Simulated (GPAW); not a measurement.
Computed results, one entry a study.

**Near-edge structure at the P K edge of zinc-blende (GaP)₁₋ₓ(InP)ₓ at x = 0.25**

The cell holds 16 atoms: 6 Ga, 8 P and 2 In. Its edges and angles: a = 7.857 Å, b = 7.857 Å, c = 7.857 Å, α = 60.0°, β = 60.0°, γ = 60.0°. 16-atom zinc-blende cell, 2 of 8 Ga sites taken by In at random, lattice constants typed for the ends and interpolated (Vegard), atoms relaxed.

```yaml
method: X-ray absorption from dipole matrix elements to empty bands, plane-wave PAW PBE (and 2 further levels or steps)
program: GPAW 26.7.0
settings_of_one_run: absorber element P, edge K, core hole XCH, cutoff 400 eV, 3×3×3 k-mesh, smearing width 0.04 eV, charge keyword -1 e, hole distance 7.857 Å, k mesh spectrum 4×4×4, empty bands 176, core width tabulated 0.53 eV
cost: 6 runs, 16 min in all on 4 MPI ranks of Arm Neoverse V2, shared host (the runs of this entry)
absorber_and_edge: P K, atom 6 of the ground-state input (counted from 1)
surroundings: 3 Ga at 2.38 Å and 1 In at 2.49 Å (distorted tetrahedral)
highest_intensity_below_16_ev: 3.8 eV above the zero, height 2.19
photon_energy_of_the_zero_with_the_added_terms: 2139.8 eV (raw 2155.8 eV; uncertain by a few eV)
```

The P K edge of atom 6, with 3 Ga at 2.38 Å and 1 In at 2.49 Å (distorted tetrahedral), has its highest intensity of the first 16 eV at 3.8 eV above the zero, near 2144 eV in photon energy (uncertain by a few eV), 2.2 times the mean level of the first 20 eV (Gaussian full width 0.9 eV up to 4 eV, rising linearly to 3.5 eV at 25 eV). The mesh is coarse (0.24 Å⁻¹ between points), so small maxima may be mesh ripples.

[Logs are printed without paths, hosts, clocks, repeated set-up lines and the standing remarks that a program may print on its own settings, such as how far it seeks lower states.]

[Hosts, paths, dates, database ids (printed as entryN), source tags and the programs' standing remarks are cut or masked in the printed files.]

[Lists of maxima count a maximum above −3 eV only where it reaches 4 % of the highest in the window and stands out from its surroundings by 2 % of it (1.5 % where it reaches 55 %); shoulders and weaker maxima are passed over, and of the rest the first, up to two pre-edge ones and the few strongest are named.]
